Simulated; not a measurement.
# Li (Im-3m): ballistic conductance, part 2 of 3

Wanted: the ballistic conductance of Li (Im-3m) along low-index directions, as a figure of merit for narrow wires.

unnamed code; plane-wave DFT, PBE, PAW files; ballistic transport by layer matching (Landauer), zero bias.

So far, lead conductance per cell (G₀): step 3 (current along the normal of (100)) 1.20.

## 4. Current along the normal of (110)

The cell is set up so that its first two vectors span the (110) plane. A perfect crystal passes every channel, so the count of right-moving states at the Fermi level is the result.

This run holds the same structure in another cell (a 3.510 → 3.040 Å, b 3.510 → 3.040 Å, c 3.510 → 4.964 Å, γ 90.0 → 109.5°).

File input.yaml:

```yaml
crystal:
  lattice:
    - [3.0397491673, 0.0, 0.0]
    - [-1.0132497224, 2.8659029991, 0.0]
    - [0.0, 0.0, 4.9638896039]
  atoms:
    - { symbol: Li, position: [0.0, 0.0, 0.0] }
    - { symbol: Li, position: [0.5, 0.5, 0.5] }
hamiltonian:
  xc: pbe
scf:
  occupations: { method: methfessel_paxton, width: 0.05 }
kpoints:
  mp_grid: { grid: [14, 14, 8] }
output:
  transmission:
    leads: [[0, 0]]
    kmesh: [28, 28]
    e_range: [-0.27, 0.27]
    de: 0.036
```

Launch:

```bash
> dft run input.yaml --threads 4 --pin off --max-ram 14336MiB --backend cpu --events-out ev --progress --plain --runs-dir out
```

Numbers of over 12 decimals in the logs are rounded to 6 here.

Log:

```text
[...]
Crystal: 2 atoms, lattice volume = 43.244 Å³
Basis set: ecut = 420 eV, 849 PW (Γ)
Bands: 7, of which v1, the nominal top of the filled ones, is band 3 counted from 1 (2 counted from 0)
Symmetry: 16 space group operations
[...]
k-points: 285 of 1568
[...]
SCF iter   1: F=—  HF=-409.364109 eV  |F-HF|=—  |Δ(HF+E_count)|=         —  Δρ=1.89e-4  dr2=1.30e-5  ethr=1.77e-3  ⟨swp⟩=4.0  Hψ=13637  notcnv=0
[...]
SCF iter   3: F=-409.364101 eV  HF=-409.364101 eV  |F-HF|=9.20e-9  |Δ(HF+E_count)|=   5.75e-6  S|Δr|=    0.00e0  Δρ=9.09e-6  dr2=3.26e-8  ethr=1.67e-9  ⟨swp⟩=2.0  Hψ=7492  notcnv=0
SCF 1 converged in 3 iterations: F = -409.364101 eV  dr2 = 3.26e-8
[...]
transmission: 154 of 1477 steps passed
transmission: 301 of 1477 steps passed
[...]
transmission: 1477 of 1477 steps passed
SCF converged after 3 iterations
[...]
Free energy (F): -409.364101 eV
[...]
Internal energy: -409.364119 eV  (E = F + TS)
E sigma→0 (E₀):  -409.364105 eV
Entropy (-TS):   0.000018 eV (0.009 meV/atom)
Fermi energy:    0.815474 eV
[...]
--- Band table (eV; the first three rows and the last of 285) ---
[...]
--- Transmission ---
  basis      : 77 plane waves across, 7 finite elements along
  points     : 211, standing for a mesh of 28 x 28
[...]
crystal 0  : Li2, at the sites [0, 0], period 4.9639 Å: whole cells are its period
[...]
filled         : 21.5 meV under the level at which it is neutral
    channels       : 8.431122e-1 a spin
[...]
slowest decay  : 0.1258 /Å at (0.5000, 0.3929)
```

Elapsed: 41 s, on 4 threads of Arm Neoverse V1, shared host; peak memory 0.36 GiB.

Numbers from this step:

| Quantity | Value |
| --- | --- |
| free energy | -409.3641 eV |
| Fermi energy | 0.8155 eV |
| cell area | 8.712 Å² |
| ballistic conductance of the lead | 7.45e14 S/m² |
| estimated errors of the lead's conductance | 0, 3.7, 0.6 % (band edges, k-mesh, distance from neutral) |
| lead conductance per cell | 0.8381 G₀ |

Per spin. Open channels, zone mean, lead against energy, zero at the Fermi level:

```csv
energy (eV),"open channels, zone mean, lead"
-0.270,0.784
-0.234,0.792
-0.198,0.802
-0.162,0.807
-0.126,0.812
-0.090,0.818
-0.054,0.823
-0.018,0.838
0.018,0.843
0.054,0.843
0.090,0.869
0.126,0.881
0.162,0.897
0.198,0.912
0.234,0.917
0.270,0.922
```

Open channels over k1 and k2. At -0.0180 eV from the Fermi level (the log's summary may quote the solved energy on the other side of it).

Ten even steps from '_' (0.00) to '@' (1.79), each cell a mean:
```
__..++++++++++++++++++++++++++++++....__________________
__++++++++++++++++++++++++++++++++++++::________________
--++++++++++++++++++++++++++++++++++++++--______________
++++++++++++++++++++++++++++++++++++++++++==____________
++++++++++++++++++++++++++++++++++++++++++++++..________
++++++++++++++++++++++++++++++++++++++++++++++++::______
++++++++++++++++++++++++++++++++++++++++++++++++++==____
++++++++++++++++++++++++++++++++++++++++++++++++++++++__
++++++++++++++++++++++++++++++++++++++++++++++++++++++..
++++++++++++++++++++++++++++++++++++++++++++++++++++++++
@@++++++++++++++++++++++++++++++++++++++++++++++++++++++
++++++++++++++++++++++++++++++++++++++++++++++++++++++++
++--++++++++++++++++++++++++++++++++++++++++++++++++++++
++__++++++++++++++++++++++++++++++++++++++++++++++++++++
++____++++++++++++++++++++++++++++++++++++++++++++++++++
++______--++++++++++++++++++++++++++++++++++++++++++++++
++________::++++++++++++++++++++++++++++++++++++++++++++
++__________..++++++++++++++++++++++++++++++++++++++++++
==______________==++++++++++++++++++++++++++++++++++++++
__________________--++++++++++++++++++++++++++++++++++++
____________________::::++++++++++++++++++++++++++++++::
________================++++@@++++++++++++++++++++....__
```
Columns: k1 (b1) from -0.5 to 0.464; rows upwards: k2 (b2) from -0.5 to 0.464.

The ballistic conductance of the lead is 7.5e14 S/m², 1.4 % under the 7.6e14 S/m² of the last finished run, within the error estimates, leads' steps apart, of 3 and 3.7 %.

## 5. Current along the normal of (211)

The cell is set up so that its first two vectors span the (211) plane. A perfect crystal passes every channel, so the count of right-moving states at the Fermi level is the result.

This run holds the same structure in another cell (b 3.040 → 4.964 Å, c 4.964 → 3.040 Å, β 90.0 → 109.5°, γ 109.5 → 90.0°).

File input.yaml:

```yaml
crystal:
  lattice:
    - [3.0397491673, 0.0, 0.0]
    - [0.0, 4.9638896039, 0.0]
    - [-1.0132497224, 0.0, 2.8659029991]
  atoms:
    - { symbol: Li, position: [0.0, 0.0, 0.0] }
    - { symbol: Li, position: [0.5, 0.5, 0.5] }
hamiltonian:
  xc: pbe
scf:
  occupations: { method: methfessel_paxton, width: 0.05 }
kpoints:
  mp_grid: { grid: [14, 8, 14] }
output:
  transmission:
    leads: [[0, 0]]
    kmesh: [28, 18]
    e_range: [-0.27, 0.27]
    de: 0.036
```

Log:

```text
[...]
Crystal: 2 atoms, lattice volume = 43.244 Å³
Basis set: ecut = 420 eV, 849 PW (Γ)
Bands: 7, of which v1, the nominal top of the filled ones, is band 3 counted from 1 (2 counted from 0)
Symmetry: 16 space group operations
[...]
k-points: 285 of 1568
[...]
SCF iter   1: F=—  HF=-409.364109 eV  |F-HF|=—  |Δ(HF+E_count)|=         —  Δρ=1.88e-4  dr2=1.30e-5  ethr=1.77e-3  ⟨swp⟩=4.0  Hψ=13632  notcnv=0
[...]
SCF iter   3: F=-409.364101 eV  HF=-409.364101 eV  |F-HF|=1.70e-8  |Δ(HF+E_count)|=   5.72e-6  S|Δr|=    0.00e0  Δρ=7.86e-6  dr2=2.47e-8  ethr=1.67e-9  ⟨swp⟩=2.1  Hψ=7478  notcnv=0
SCF 1 converged in 3 iterations: F = -409.364101 eV  dr2 = 2.47e-8
[...]
transmission: 60 of 600 steps passed
transmission: 120 of 600 steps passed
[...]
transmission: 600 of 600 steps passed
SCF converged after 3 iterations
[...]
Free energy (F): -409.364101 eV
[...]
Internal energy: -409.364119 eV  (E = F + TS)
E sigma→0 (E₀):  -409.364105 eV
Entropy (-TS):   0.000018 eV (0.009 meV/atom)
Fermi energy:    0.815480 eV
[...]
--- Band table (eV; the first three rows and the last of 285) ---
[...]
--- Transmission ---
  basis      : 135 plane waves across, 4 finite elements along
  points     : 150, standing for a mesh of 28 x 18
[...]
crystal 0  : Li2, at the sites [0, 0], period 2.8659 Å: whole cells are its period
[...]
filled         : 19.9 meV under the level at which it is neutral
    channels       : 1.486111e0 a spin
[...]
slowest decay  : 0.2224 /Å at (0.5000, 0.3889)
```

It took 80 s on 4 threads; peak memory 0.39 GiB; 4.9 min of CPU time.

Numbers from this step:

```
cell area                                  : 15.09 Å²
ballistic conductance of the lead          : 7.59e14 S/m²
estimated errors of the lead's conductance : 0, 2.8, 0.6 % (band edges, k-mesh, distance from neutral)
lead conductance per cell                  : 1.478 G₀
```

Per spin. Open channels, zone mean, lead against energy, zero at the Fermi level:

```csv
energy (eV),"open channels, zone mean, lead"
-0.270,1.36
-0.234,1.37
-0.198,1.40
-0.162,1.40
-0.126,1.43
-0.090,1.44
-0.054,1.46
-0.018,1.47
0.018,1.49
0.054,1.49
0.090,1.53
0.126,1.55
0.162,1.58
0.198,1.60
0.234,1.62
0.270,1.64
```

Open channels over k1 and k2. At -0.0180 eV from the Fermi level (the log's summary may quote the solved energy on the other side of it).

Ten even steps from '_' (0.00) to '@' (2.00):
```
__++++@@@@@@@@@@@@@@@@@@@@@@@@@@@@@@@@@@@@@@@@@@@@@@++++
__++++++@@@@@@@@@@@@@@@@@@@@@@@@@@@@@@@@@@@@@@@@@@++++++
__++++++++@@@@@@@@@@@@@@@@@@@@@@@@@@@@@@@@@@@@@@++++++++
@@++++++++++@@@@@@@@@@@@@@@@@@@@@@@@@@@@@@@@@@++++++++++
@@++++++++++++++@@@@@@@@@@@@@@@@@@@@@@@@@@++++++++++++++
@@++++++++++++++++++@@@@@@@@@@@@@@@@@@++++++++++++++++++
@@++++++++++++++++++++++++@@@@@@++++++++++++++++++++++++
@@++++++++++++++++++++++++++++++++++++++++++++++++++++++
@@++++++++++++++++++++++++++++++++++++++++++++++++++++++
@@++++++++++++++++++++++++++++++++++++++++++++++++++++++
@@++++++++++++++++++++++++@@@@@@++++++++++++++++++++++++
@@++++++++++++++++++@@@@@@@@@@@@@@@@@@++++++++++++++++++
@@++++++++++++++@@@@@@@@@@@@@@@@@@@@@@@@@@++++++++++++++
@@++++++++++@@@@@@@@@@@@@@@@@@@@@@@@@@@@@@@@@@++++++++++
__++++++++@@@@@@@@@@@@@@@@@@@@@@@@@@@@@@@@@@@@@@++++++++
__++++++@@@@@@@@@@@@@@@@@@@@@@@@@@@@@@@@@@@@@@@@@@++++++
__++++@@@@@@@@@@@@@@@@@@@@@@@@@@@@@@@@@@@@@@@@@@@@@@++++
____@@@@@@@@@@@@@@@@@@@@@@@@@@@@@@@@@@@@@@@@@@@@@@@@@@__
```
Columns: k1 (b1) from -0.5 to 0.464; rows upwards: k2 (b2) from -0.5 to 0.444.

K parallel (0, 0); listed up to 1.5 Å⁻¹. Table of Im kz of the slowest decaying states by energy, zero at the Fermi level:

```csv
energy (eV),decay 1 (Å⁻¹),decay 2 (Å⁻¹)
-0.270,0.379,1.35
-0.234,0.366,1.34
-0.198,0.352,1.34
-0.162,0.338,1.34
-0.126,0.324,1.33
-0.090,0.309,1.33
-0.054,0.293,1.33
-0.018,0.276,1.32
0.018,0.258,1.32
0.054,0.239,1.31
0.090,0.217,1.31
0.126,0.194,1.31
0.162,0.168,1.30
0.198,0.136,1.30
0.234,0.0942,1.29
0.270,1.29,-
```

The ballistic conductance of the lead is 7.6e14 S/m², 1.8 % over the 7.5e14 S/m² of the last finished run, within the error estimates, leads' steps apart, of 3.7 and 2.8 %.

## 6. Figures of merit

This step: plane-wave DFT, PBE, PAW files; ballistic transport by layer matching (Landauer), zero bias; Drude sums at 300 K from the states by energy.

Numbers from this step:

```
neutral level                                   : 0.02081 eV from the run's Fermi level
DOS at the Fermi level                          : 0.4809 states/eV a cell
DOS at the Fermi level per atom                 : 0.4809 states/eV an atom
plasma energies                                 : 6.578, 6.578, 6.578 eV
r.m.s. Fermi speed                              : 862743 m/s
resistivity × relaxation time, principal values : 1.13e-21, 1.13e-21, 1.13e-21 Ω m s
resistivity × relaxation time                   : 1.13e-21 Ω m s
```

Conductivity over relaxation time, 300 K, Cartesian axes of the cell (S/(m s)):

```
884214000000000065536                     0                     0
                    0 884214000000000065536                     0
                    0                     0 884214000000000065536
```

Table of density of states, thermal kernel of 300 K by energy, zero at the neutral level; read off at these points:

energy (eV), density of states, thermal kernel of 300 K (states/eV a cell) and a bar from the least value:
```
    -1.50      0.317 
    -1.40      0.325 #
    -1.30      0.334 ##
    -1.20      0.343 ###
    -1.10      0.351 ####
    -1.00      0.360 ####
    -0.90      0.369 #####
    -0.80      0.378 ######
    -0.65      0.392 ########
    -0.55      0.402 #########
    -0.45      0.413 ##########
    -0.35      0.425 ###########
    -0.25      0.438 #############
    -0.15      0.453 ##############
    -0.05      0.470 ################
     0.00      0.481 #################
     0.05      0.493 ##################
     0.15      0.528 ######################
     0.25      0.592 #############################
     0.30      0.605 ##############################
     0.35      0.598 #############################
     0.45      0.574 ###########################
     0.55      0.549 ########################
     0.65      0.525 ######################
     0.80      0.488 ##################
     0.90      0.464 ###############
     1.00      0.440 #############
     1.10      0.416 ##########
     1.20      0.392 ########
     1.30      0.369 #####
     1.40      0.345 ###
     1.50      0.321
```

Squared plasma energy, xx = yy = zz against chemical potential, zero at the neutral level:

chemical potential (eV), squared plasma energy, xx = yy = zz (eV²) and a bar from the least value:
```
    -1.50       20.2 
    -1.40       21.7 ##
    -1.35       22.4 ###
    -1.25       24.0 #####
    -1.20       24.7 #####
    -1.10       26.3 #######
    -1.00       27.9 #########
    -0.95       28.7 ##########
    -0.85       30.3 ############
    -0.75       31.9 ##############
    -0.70       32.8 ###############
    -0.60       34.4 #################
    -0.55       35.2 ##################
    -0.45       36.8 ####################
    -0.35       38.3 ######################
    -0.30       39.1 #######################
    -0.20       40.6 ########################
    -0.10       42.0 ##########################
    -0.05       42.6 ###########################
     0.00       43.3 ############################
     0.05       43.8 ############################
     0.10       44.3 #############################
     0.20       45.1 ##############################
     0.30       45.2 ##############################
     0.35       45.1 ##############################
     0.45       44.8 #############################
     0.55       44.3 #############################
     0.60       44.0 #############################
     0.70       43.4 ############################
     0.75       43.0 ###########################
     0.85       42.1 ##########################
     0.95       41.2 #########################
     1.00       40.6 #########################
     1.10       39.4 #######################
     1.20       38.2 ######################
     1.25       37.5 #####################
     1.35       36.0 ###################
     1.40       35.2 ##################
     1.50       33.6 ################
```

The last column is rho x lambda for a spherical Fermi surface alone. Sharvin, by row:

```csv
run,G per area (S/m²),0.75 / (G per area) (Ω m²)
hkl100,7.56e14,9.92e-16
hkl110,7.45e14,1.01e-15
hkl211,7.59e14,9.88e-16
```

## 7. Transmission mesh of span 20 Å

This rung of the mesh ladder takes 8×8 points.

This step: plane-wave DFT, PBE, PAW files; ballistic transport by layer matching (Landauer), zero bias.

File input.yaml:

```yaml
crystal:
  lattice:
    - [3.0397491673, 0.0, 0.0]
    - [-1.0132497224, 2.8659029991, 0.0]
    - [0.0, 0.0, 4.9638896039]
  atoms:
    - { symbol: Li, position: [0.0, 0.0, 0.0] }
    - { symbol: Li, position: [0.5, 0.5, 0.5] }
hamiltonian:
  xc: pbe
scf:
  occupations: { method: methfessel_paxton, width: 0.05 }
kpoints:
  mp_grid: { grid: [14, 14, 8] }
output:
  transmission: { leads: [[0, 0]], kmesh: [8, 8], e_range: [-0.27, 0.27], de: 0.036 }
```

Log:

```text
[...]
Crystal: 2 atoms, lattice volume = 43.244 Å³
Basis set: ecut = 420 eV, 849 PW (Γ)
Bands: 7, of which v1, the nominal top of the filled ones, is band 3 counted from 1 (2 counted from 0)
Symmetry: 16 space group operations
[...]
k-points: 285 of 1568
[...]
SCF iter   1: F=—  HF=-409.364109 eV  |F-HF|=—  |Δ(HF+E_count)|=         —  Δρ=1.89e-4  dr2=1.30e-5  ethr=1.77e-3  ⟨swp⟩=4.0  Hψ=13637  notcnv=0
[...]
SCF iter   3: F=-409.364101 eV  HF=-409.364101 eV  |F-HF|=9.20e-9  |Δ(HF+E_count)|=   5.75e-6  S|Δr|=    0.00e0  Δρ=9.09e-6  dr2=3.26e-8  ethr=1.67e-9  ⟨swp⟩=2.0  Hψ=7492  notcnv=0
SCF 1 converged in 3 iterations: F = -409.364101 eV  dr2 = 3.26e-8
[...]
transmission: 21 of 147 steps passed
transmission: 35 of 147 steps passed
[...]
transmission: 147 of 147 steps passed
SCF converged after 3 iterations
[...]
Free energy (F): -409.364101 eV
[...]
Internal energy: -409.364119 eV  (E = F + TS)
E sigma→0 (E₀):  -409.364105 eV
Entropy (-TS):   0.000018 eV (0.009 meV/atom)
Fermi energy:    0.815474 eV
[...]
--- Band table (eV; the first three rows and the last of 285) ---
[...]
--- Transmission ---
  basis      : 77 plane waves across, 7 finite elements along
  points     : 21, standing for a mesh of 8 x 8
[...]
crystal 0  : Li2, at the sites [0, 0], period 4.9639 Å: whole cells are its period
[...]
filled         : 20.7 meV under the level at which it is neutral
    channels       : 8.593750e-1 a spin
[...]
slowest decay  : 0.0093 /Å at (0.5000, 0.3750)
```

It took 5.4 s on 4 threads; peak memory 0.36 GiB; 19 s of CPU time.

The run finished with changed settings (output.transmission.kmesh = [8, 8]); it serves as a test.

[end of part 2 of 3]

[Logs are printed without paths, hosts, clocks, repeated set-up lines and the standing remarks that a program may print on its own settings, such as how far it seeks lower states.]

[Hosts, paths, dates, database ids (printed as entryN), source tags and the programs' standing remarks are cut or masked in the printed files.]
